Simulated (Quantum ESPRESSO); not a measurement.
## Collinear magnetic orders of CaMn2As2 with Quantum ESPRESSO

Does CaMn2As2 prefer parallel or opposed moments?

Program: Quantum ESPRESSO 7.5. Level of theory: PBEsol; plane waves with GBRV 1.5 PBEsol potentials, no spin-orbit coupling. Results are calculated unless marked as measured.

**1. The starting structure**

Symmetry: P-3m1, No. 164, trigonal system. The conventional cell has a = 4.000 Å, b = 4.000 Å, c = 6.996 Å, α = 90.00°, β = 90.00°, γ = 120.00°. Nearest to Ca lie 6 As at 2.99 Å. Mn has 4 As at 2.41 to 2.44 Å nearest. Nearest to As lie 4 Mn at 2.41 to 2.44 Å and 3 Ca at 2.99 Å. Farther neighbours are not listed.

The cell comes from Materials Project 2023-11-01, a database of computed structures, and need not be the stable phase.

**2. Start 1: ferro ++**

The signs are those of the starting moments on the seeded atoms, the atoms that are given a moment.

pw.in

```
&CONTROL
  calculation = 'scf'
  prefix = 'pwscf'
  outdir = './tmp'
  pseudo_dir = './pseudo'
  disk_io = 'nowf'
/
&SYSTEM
  ibrav = 0
  celldm(1) = 8
  nat = 5
  ntyp = 3
  ecutwfc = 40
  ecutrho = 280
  nbnd = 38
  occupations = 'smearing'
  smearing = 'fd'
  degauss = 0.00734986
  nspin = 2
  starting_magnetization(1) = 0
  starting_magnetization(2) = 0.2333
  starting_magnetization(3) = 0
/
&ELECTRONS
  conv_thr = 1d-08
  electron_maxstep = 150
  mixing_beta = 0.3
/
ATOMIC_SPECIES
Ca     40.0780 ca_pbesol_v1.uspp.F.UPF
Mn     54.9380 mn_pbesol_v1.5.uspp.F.UPF
As     74.9216 as_pbesol_v1.uspp.F.UPF
CELL_PARAMETERS alat
   0.9449428353769    0.0000000000000    0.0000000000000
  -0.4724714177002    0.8183445005569    0.0000000000000
   0.0000000000000    0.0000000000000    1.6524556556542
ATOMIC_POSITIONS crystal
Ca      0.0000000000    0.0000000000    0.0000000000
Mn      0.3333333300    0.6666666700    0.6158690000
Mn      0.6666666700    0.3333333300    0.3841310000
As      0.6666666700    0.3333333300    0.7290990000
As      0.3333333300    0.6666666700    0.2709010000
K_POINTS automatic
10 10 6 0 0 0
```

On the command line:

```sh
> OMP_NUM_THREADS=1 mpirun -n 4 pw.x -nk 4 -in pw.in > pw.out
```

Log:

```text
Program PWSCF v.7.5 starts

     Message from routine setup:
     using ibrav=0 with symmetry is DISCOURAGED, use correct ibrav instead

     K-points division:     npool     =       4
     Subspace diagonalization in iterative solution of the eigenvalue problem:

     G-vector sticks info
     --------------------
     sticks:   dense  smooth     PW     G-vecs:    dense   smooth      PW
     Sum        1099     637    187                51725    22385    3623

     Using Slab Decomposition

     bravais-lattice index     =            0
     lattice parameter (alat)  =       8.0000  a.u.
     unit-cell volume          =     654.2466 (a.u.)^3
     number of atoms/cell      =            5
     number of atomic types    =            3
     number of electrons       =        50.00
     number of Kohn-Sham states=           38
     kinetic-energy cutoff     =      40.0000  Ry
     charge density cutoff     =     280.0000  Ry
     scf convergence threshold =      1.0E-08
     mixing beta               =       0.3000
     number of iterations used =            8  plain     mixing
     Exchange-correlation= SLA  PW   PSX  PSC
                           (   1   4  10   8   0   0   0)

     celldm(1)=   8.000000  celldm(2)=   0.000000  celldm(3)=   0.000000
     celldm(4)=   0.000000  celldm(5)=   0.000000  celldm(6)=   0.000000

     crystal axes: (cart. coord. in units of alat)
               a(1) = (   0.944943   0.000000   0.000000 )
               a(2) = (  -0.472471   0.818345   0.000000 )
               a(3) = (   0.000000   0.000000   1.652456 )

     reciprocal axes: (cart. coord. in units 2 pi/alat)
               b(1) = (  1.058265  0.610990 -0.000000 )
               b(2) = (  0.000000  1.221979  0.000000 )
               b(3) = (  0.000000 -0.000000  0.605160 )

     PseudoPot. # 1 for Ca read from file:
     ca_pbesol_v1.uspp.F.UPF
     Pseudo is Ultrasoft + core correction, Zval = 10.0
     Generated by new atomic code, or converted to UPF format
     Using radial grid of  845 points,  6 beta functions with:
                l(1) =   0
                l(2) =   0
                l(3) =   1
                l(4) =   1
                l(5) =   2
                l(6) =   2
     Q(r) pseudized with  8 coefficients,  rinner =    1.500   1.500   1.500
                                                       1.500   1.500

     PseudoPot. # 2 for Mn read from file:
     mn_pbesol_v1.5.uspp.F.UPF
     Pseudo is Ultrasoft + core correction, Zval = 15.0
     Generated by new atomic code, or converted to UPF format
     Using radial grid of  859 points,  6 beta functions with:
                l(1) =   0
                l(2) =   0
                l(3) =   1
                l(4) =   1
                l(5) =   2
                l(6) =   2
     Q(r) pseudized with  8 coefficients,  rinner =    0.950   0.950   0.950
                                                       0.950   0.950

     PseudoPot. # 3 for As read from file:
     as_pbesol_v1.uspp.F.UPF
     Pseudo is Ultrasoft + core correction, Zval =  5.0
     Generated by new atomic code, or converted to UPF format
     Using radial grid of  875 points,  6 beta functions with:
                l(1) =   0
                l(2) =   0
                l(3) =   1
                l(4) =   1
                l(5) =   2
                l(6) =   2
     Q(r) pseudized with  8 coefficients,  rinner =    1.300   1.300   1.300
                                                       1.300   1.300

     atomic species   valence    mass     pseudopotential
     Ca               10.00    40.07800     Ca( 1.00)
     Mn               15.00    54.93800     Mn( 1.00)
     As                5.00    74.92160     As( 1.00)

     Starting magnetic structure
     atomic species   magnetization
     Ca              0.000
     Mn              0.233
     As              0.000

     12 Sym. Ops., with inversion, found

   Cartesian axes

     site n.     atom                  positions (alat units)
         1        Ca     tau(   1) = (   0.0000000   0.0000000   0.0000000  )
         2        Mn     tau(   2) = (  -0.0000000   0.5455630   1.0176962  )
         3        Mn     tau(   3) = (   0.4724714   0.2727815   0.6347594  )
         4        As     tau(   4) = (   0.4724714   0.2727815   1.2048038  )
         5        As     tau(   5) = (  -0.0000000   0.5455630   0.4476519  )

     number of k points=    72  Fermi-Dirac smearing, width (Ry)=  0.0073
                       cart. coord. in units 2pi/alat
        k(    1) = (   0.0000000   0.0000000   0.0000000), wk =   0.0016667
        k(    2) = (   0.0000000   0.0000000   0.1008600), wk =   0.0033333
        k(    3) = (   0.0000000   0.0000000   0.2017200), wk =   0.0033333
        k(    4) = (   0.0000000   0.0000000  -0.3025800), wk =   0.0016667
        k(    5) = (   0.0000000   0.1221979   0.0000000), wk =   0.0100000
        [... 67 further k-points ...]

     Dense  grid:    51725 G-vectors     FFT dimensions: (  45,  45,  72)

     Smooth grid:    22385 G-vectors     FFT dimensions: (  32,  32,  54)

     Check: negative core charge=   -0.000022
     Generating pointlists ...
     new r_m :   0.2911 (alat units)  2.3289 (a.u.) for type    1
     new r_m :   0.2351 (alat units)  1.8811 (a.u.) for type    2
     new r_m :   0.2351 (alat units)  1.8811 (a.u.) for type    3

     Initial potential from superposition of free atoms

     starting charge      48.9942, renormalised to      50.0000
     Starting wfcs are   44 randomized atomic wfcs

     Self-consistent Calculation

     iteration #  1     ecut=    40.00 Ry     beta= 0.30
     Davidson diagonalization with overlap
     ethr =  1.00E-02,  avg # of iterations =  2.8

     total energy              =    -576.83294264 Ry
     estimated scf accuracy    <       1.27772910 Ry

     total magnetization       =     5.47 Bohr mag/cell
     absolute magnetization    =     5.79 Bohr mag/cell

     iteration #  2     ecut=    40.00 Ry     beta= 0.30
     Davidson diagonalization with overlap
     ethr =  2.56E-03,  avg # of iterations =  2.3

     total energy              =    -576.94077142 Ry
     estimated scf accuracy    <       1.11194941 Ry

     total magnetization       =     5.04 Bohr mag/cell
     absolute magnetization    =     5.74 Bohr mag/cell

     iteration #  3     ecut=    40.00 Ry     beta= 0.30
     Davidson diagonalization with overlap
     ethr =  2.22E-03,  avg # of iterations =  1.2

     total energy              =    -577.10099382 Ry
     estimated scf accuracy    <       0.21458023 Ry

     total magnetization       =     5.75 Bohr mag/cell
     absolute magnetization    =     6.21 Bohr mag/cell

     [... further iterations left out ...]

     iteration # 11     ecut=    40.00 Ry     beta= 0.30
     Davidson diagonalization with overlap
     ethr =  3.06E-09,  avg # of iterations =  4.9

     total energy              =    -577.12929449 Ry
     estimated scf accuracy    <       0.00000132 Ry

     total magnetization       =     5.26 Bohr mag/cell
     absolute magnetization    =     5.85 Bohr mag/cell

     iteration # 12     ecut=    40.00 Ry     beta= 0.30
     Davidson diagonalization with overlap
     ethr =  2.63E-09,  avg # of iterations =  1.7

     total energy              =    -577.12929473 Ry
     estimated scf accuracy    <       0.00000009 Ry

     total magnetization       =     5.26 Bohr mag/cell
     absolute magnetization    =     5.85 Bohr mag/cell

     iteration # 13     ecut=    40.00 Ry     beta= 0.30
     Davidson diagonalization with overlap
     ethr =  1.88E-10,  avg # of iterations =  3.4

     total energy              =    -577.12929482 Ry
     estimated scf accuracy    <       0.00000008 Ry

     total magnetization       =     5.26 Bohr mag/cell
     absolute magnetization    =     5.85 Bohr mag/cell

     iteration # 14     ecut=    40.00 Ry     beta= 0.30
     Davidson diagonalization with overlap
     ethr =  1.56E-10,  avg # of iterations =  2.0

     Magnetic moment per site  (integrated on atomic sphere of radius R)
     atom   1 (R=0.291)  charge=  8.3980  magn= -0.0034
     atom   2 (R=0.235)  charge= 13.0968  magn=  2.5314
     atom   3 (R=0.235)  charge= 13.0968  magn=  2.5314
     atom   4 (R=0.235)  charge=  2.6750  magn= -0.0868
     atom   5 (R=0.235)  charge=  2.6750  magn= -0.0868

     End of self-consistent calculation

     Number of k-points >= 100: set verbosity='high' to print the bands.

     the Fermi energy is     9.7219 ev

!    total energy              =    -577.12929486 Ry
     estimated scf accuracy    <          1.5E-09 Ry
     smearing contrib. (-TS)   =      -0.00969608 Ry
     internal energy E=F+TS    =    -577.11959878 Ry

     The total energy is F=E-TS. E is the sum of the following terms:
     one-electron contribution =    -352.86427572 Ry
     hartree contribution      =     192.99270148 Ry
     xc contribution           =    -127.17353484 Ry
     ewald contribution        =    -290.07448969 Ry

     total magnetization       =     5.26 Bohr mag/cell
     absolute magnetization    =     5.85 Bohr mag/cell

     convergence has been achieved in  14 iterations

=------------------------------------------------------------------------------=
   JOB DONE.
=------------------------------------------------------------------------------=
```

Elapsed: 1.9 min, on 4 MPI ranks of Intel Xeon at 2.70GHz, shared host; peak memory 0.76 GiB.

Spin moment in the atom's sphere by atom:

| atom | spin moment in the atom's sphere (μB) |
| --- | --- |
| Ca1 | 0.00 |
| Mn2 | 2.53 |
| Mn3 | 2.53 |
| As4 | -0.09 |
| As5 | -0.09 |

This step gave:

```
smearing term TS       : 0.1319 eV
magnetization          : 5.263 μB
absolute magnetization : 5.845 μB
final state            : ferromagnetic
```

**3. Start 2: antiferro +−**

pw.in, as its differences from that of step 2:

```diff
@@ -11,6 +11,6 @@
   nat = 5
-  ntyp = 3
+  ntyp = 4
   ecutwfc = 40
   ecutrho = 280
-  nbnd = 38
+  nbnd = 34
   occupations = 'smearing'
@@ -21,3 +21,4 @@
   starting_magnetization(2) = 0.2333
-  starting_magnetization(3) = 0
+  starting_magnetization(3) = -0.2333
+  starting_magnetization(4) = 0
 /
@@ -30,3 +31,4 @@
 Ca     40.0780 ca_pbesol_v1.uspp.F.UPF
-Mn     54.9380 mn_pbesol_v1.5.uspp.F.UPF
+Mn1    54.9380 mn_pbesol_v1.5.uspp.F.UPF
+Mn2    54.9380 mn_pbesol_v1.5.uspp.F.UPF
 As     74.9216 as_pbesol_v1.uspp.F.UPF
@@ -38,4 +40,4 @@
 Ca      0.0000000000    0.0000000000    0.0000000000
-Mn      0.3333333300    0.6666666700    0.6158690000
-Mn      0.6666666700    0.3333333300    0.3841310000
+Mn1     0.3333333300    0.6666666700    0.6158690000
+Mn2     0.6666666700    0.3333333300    0.3841310000
 As      0.6666666700    0.3333333300    0.7290990000
```

Log:

```text
[banner, memory and clock lines left out]
Program PWSCF v.7.5 starts

     Message from routine setup:
     using ibrav=0 with symmetry is DISCOURAGED, use correct ibrav instead

     bravais-lattice index     =            0
     lattice parameter (alat)  =       8.0000  a.u.
     unit-cell volume          =     654.2466 (a.u.)^3
     number of atoms/cell      =            5
     number of atomic types    =            4
     number of electrons       =        50.00
     number of Kohn-Sham states=           34
     kinetic-energy cutoff     =      40.0000  Ry
     charge density cutoff     =     280.0000  Ry
     scf convergence threshold =      1.0E-08
     mixing beta               =       0.3000
     number of iterations used =            8  plain     mixing
     Exchange-correlation= SLA  PW   PSX  PSC
                           (   1   4  10   8   0   0   0)

     celldm(1)=   8.000000  celldm(2)=   0.000000  celldm(3)=   0.000000
     celldm(4)=   0.000000  celldm(5)=   0.000000  celldm(6)=   0.000000

     crystal axes: (cart. coord. in units of alat)
               a(1) = (   0.944943   0.000000   0.000000 )
               a(2) = (  -0.472471   0.818345   0.000000 )
               a(3) = (   0.000000   0.000000   1.652456 )

     reciprocal axes: (cart. coord. in units 2 pi/alat)
               b(1) = (  1.058265  0.610990 -0.000000 )
               b(2) = (  0.000000  1.221979  0.000000 )
               b(3) = (  0.000000 -0.000000  0.605160 )

     PseudoPot. # 1 for Ca read from file:
     ca_pbesol_v1.uspp.F.UPF
     Pseudo is Ultrasoft + core correction, Zval = 10.0

     PseudoPot. # 2 for Mn read from file:
     mn_pbesol_v1.5.uspp.F.UPF
     Pseudo is Ultrasoft + core correction, Zval = 15.0

     PseudoPot. # 3 for Mn read from file:
     mn_pbesol_v1.5.uspp.F.UPF
     Pseudo is Ultrasoft + core correction, Zval = 15.0

     PseudoPot. # 4 for As read from file:
     as_pbesol_v1.uspp.F.UPF
     Pseudo is Ultrasoft + core correction, Zval =  5.0

     atomic species   valence    mass     pseudopotential
     Ca               10.00    40.07800     Ca( 1.00)
     Mn1              15.00    54.93800     Mn( 1.00)
     Mn2              15.00    54.93800     Mn( 1.00)
     As                5.00    74.92160     As( 1.00)

     Starting magnetic structure
     atomic species   magnetization
     Ca              0.000
     Mn1             0.233
     Mn2            -0.233
     As              0.000

      6 Sym. Ops. (no inversion) found

   Cartesian axes

     site n.     atom                  positions (alat units)
         1        Ca     tau(   1) = (   0.0000000   0.0000000   0.0000000  )
         2        Mn1    tau(   2) = (  -0.0000000   0.5455630   1.0176962  )
         3        Mn2    tau(   3) = (   0.4724714   0.2727815   0.6347594  )
         4        As     tau(   4) = (   0.4724714   0.2727815   1.2048038  )
         5        As     tau(   5) = (  -0.0000000   0.5455630   0.4476519  )

     number of k points=    72  Fermi-Dirac smearing, width (Ry)=  0.0073
                       cart. coord. in units 2pi/alat
        k(    1) = (   0.0000000   0.0000000   0.0000000), wk =   0.0016667
        k(    2) = (   0.0000000   0.0000000   0.1008600), wk =   0.0033333
        k(    3) = (   0.0000000   0.0000000   0.2017200), wk =   0.0033333
        k(    4) = (   0.0000000   0.0000000  -0.3025800), wk =   0.0016667
        k(    5) = (   0.0000000   0.1221979   0.0000000), wk =   0.0100000
        [... 67 further k-points ...]

     Dense  grid:    51725 G-vectors     FFT dimensions: (  45,  45,  72)

     Smooth grid:    22385 G-vectors     FFT dimensions: (  32,  32,  54)

     Check: negative core charge=   -0.000022
     Generating pointlists ...
     new r_m :   0.2911 (alat units)  2.3289 (a.u.) for type    1
     new r_m :   0.2351 (alat units)  1.8811 (a.u.) for type    2
     new r_m :   0.2351 (alat units)  1.8811 (a.u.) for type    3
     new r_m :   0.2351 (alat units)  1.8811 (a.u.) for type    4

     Initial potential from superposition of free atoms

     starting charge      48.9942, renormalised to      50.0000
     Starting wfcs are   44 randomized atomic wfcs

     Self-consistent Calculation

     iteration #  1     ecut=    40.00 Ry     beta= 0.30
     Davidson diagonalization with overlap
     ethr =  1.00E-02,  avg # of iterations =  2.0

     total energy              =    -576.89344245 Ry
     estimated scf accuracy    <       1.20317178 Ry

     total magnetization       =    -0.00 Bohr mag/cell
     absolute magnetization    =     6.70 Bohr mag/cell

     iteration #  2     ecut=    40.00 Ry     beta= 0.30
     Davidson diagonalization with overlap
     ethr =  2.41E-03,  avg # of iterations =  2.1

     total energy              =    -577.01305481 Ry
     estimated scf accuracy    <       0.76406731 Ry

     total magnetization       =     0.00 Bohr mag/cell
     absolute magnetization    =     6.37 Bohr mag/cell

     [... further iterations left out ...]

     iteration # 14     ecut=    40.00 Ry     beta= 0.30
     Davidson diagonalization with overlap
     ethr =  2.20E-10,  avg # of iterations =  3.7

     total energy              =    -577.15842651 Ry
     estimated scf accuracy    <       0.00000006 Ry

     total magnetization       =     0.00 Bohr mag/cell
     absolute magnetization    =     7.25 Bohr mag/cell

     iteration # 15     ecut=    40.00 Ry     beta= 0.30
     Davidson diagonalization with overlap
     ethr =  1.18E-10,  avg # of iterations =  2.0

     Magnetic moment per site  (integrated on atomic sphere of radius R)
     atom   1 (R=0.291)  charge=  8.3938  magn=  0.0000
     atom   2 (R=0.235)  charge= 13.0769  magn=  3.1457
     atom   3 (R=0.235)  charge= 13.0769  magn= -3.1457
     atom   4 (R=0.235)  charge=  2.7042  magn= -0.0144
     atom   5 (R=0.235)  charge=  2.7042  magn=  0.0144

     End of self-consistent calculation

     Number of k-points >= 100: set verbosity='high' to print the bands.

     the Fermi energy is     9.9426 ev

!    total energy              =    -577.15842654 Ry
     estimated scf accuracy    <          2.5E-09 Ry
     smearing contrib. (-TS)   =      -0.00632399 Ry
     internal energy E=F+TS    =    -577.15210255 Ry

     The total energy is F=E-TS. E is the sum of the following terms:
     one-electron contribution =    -352.51321435 Ry
     hartree contribution      =     192.79103307 Ry
     xc contribution           =    -127.35543158 Ry
     ewald contribution        =    -290.07448969 Ry

     total magnetization       =     0.00 Bohr mag/cell
     absolute magnetization    =     7.25 Bohr mag/cell

     convergence has been achieved in  15 iterations
```

It took 1.9 min on 4 MPI ranks; peak memory 0.74 GiB.

Spin moment in the atom's sphere by atom:

| atom | spin moment in the atom's sphere (μB) |
| --- | --- |
| Ca1 | 0.00 |
| Mn2 | 3.15 |
| Mn3 | -3.15 |
| As4 | -0.01 |
| As5 | 0.01 |

Numbers from this step:

| Property | Result |
| --- | --- |
| smearing term TS | 0.08604 eV |
| magnetization | 0 μB |
| absolute magnetization | 7.25 μB |
| final state | antiferromagnetic |

[end of part 1 of 2]

[Logs and program files are shortened in this print: banners, set-up blocks, solver, clock and traceback lines can be left out without a mark of their own.]

[Logs are printed without paths, hosts, clocks, repeated set-up lines and the standing remarks that a program may print on its own settings, such as how far it seeks lower states.]

[Hosts, paths, dates, database ids (printed as entryN), source tags and the programs' standing remarks are cut or masked in the printed files.]

[Where a cell is said to come from a database of computed structures, the database is the Materials Project.]
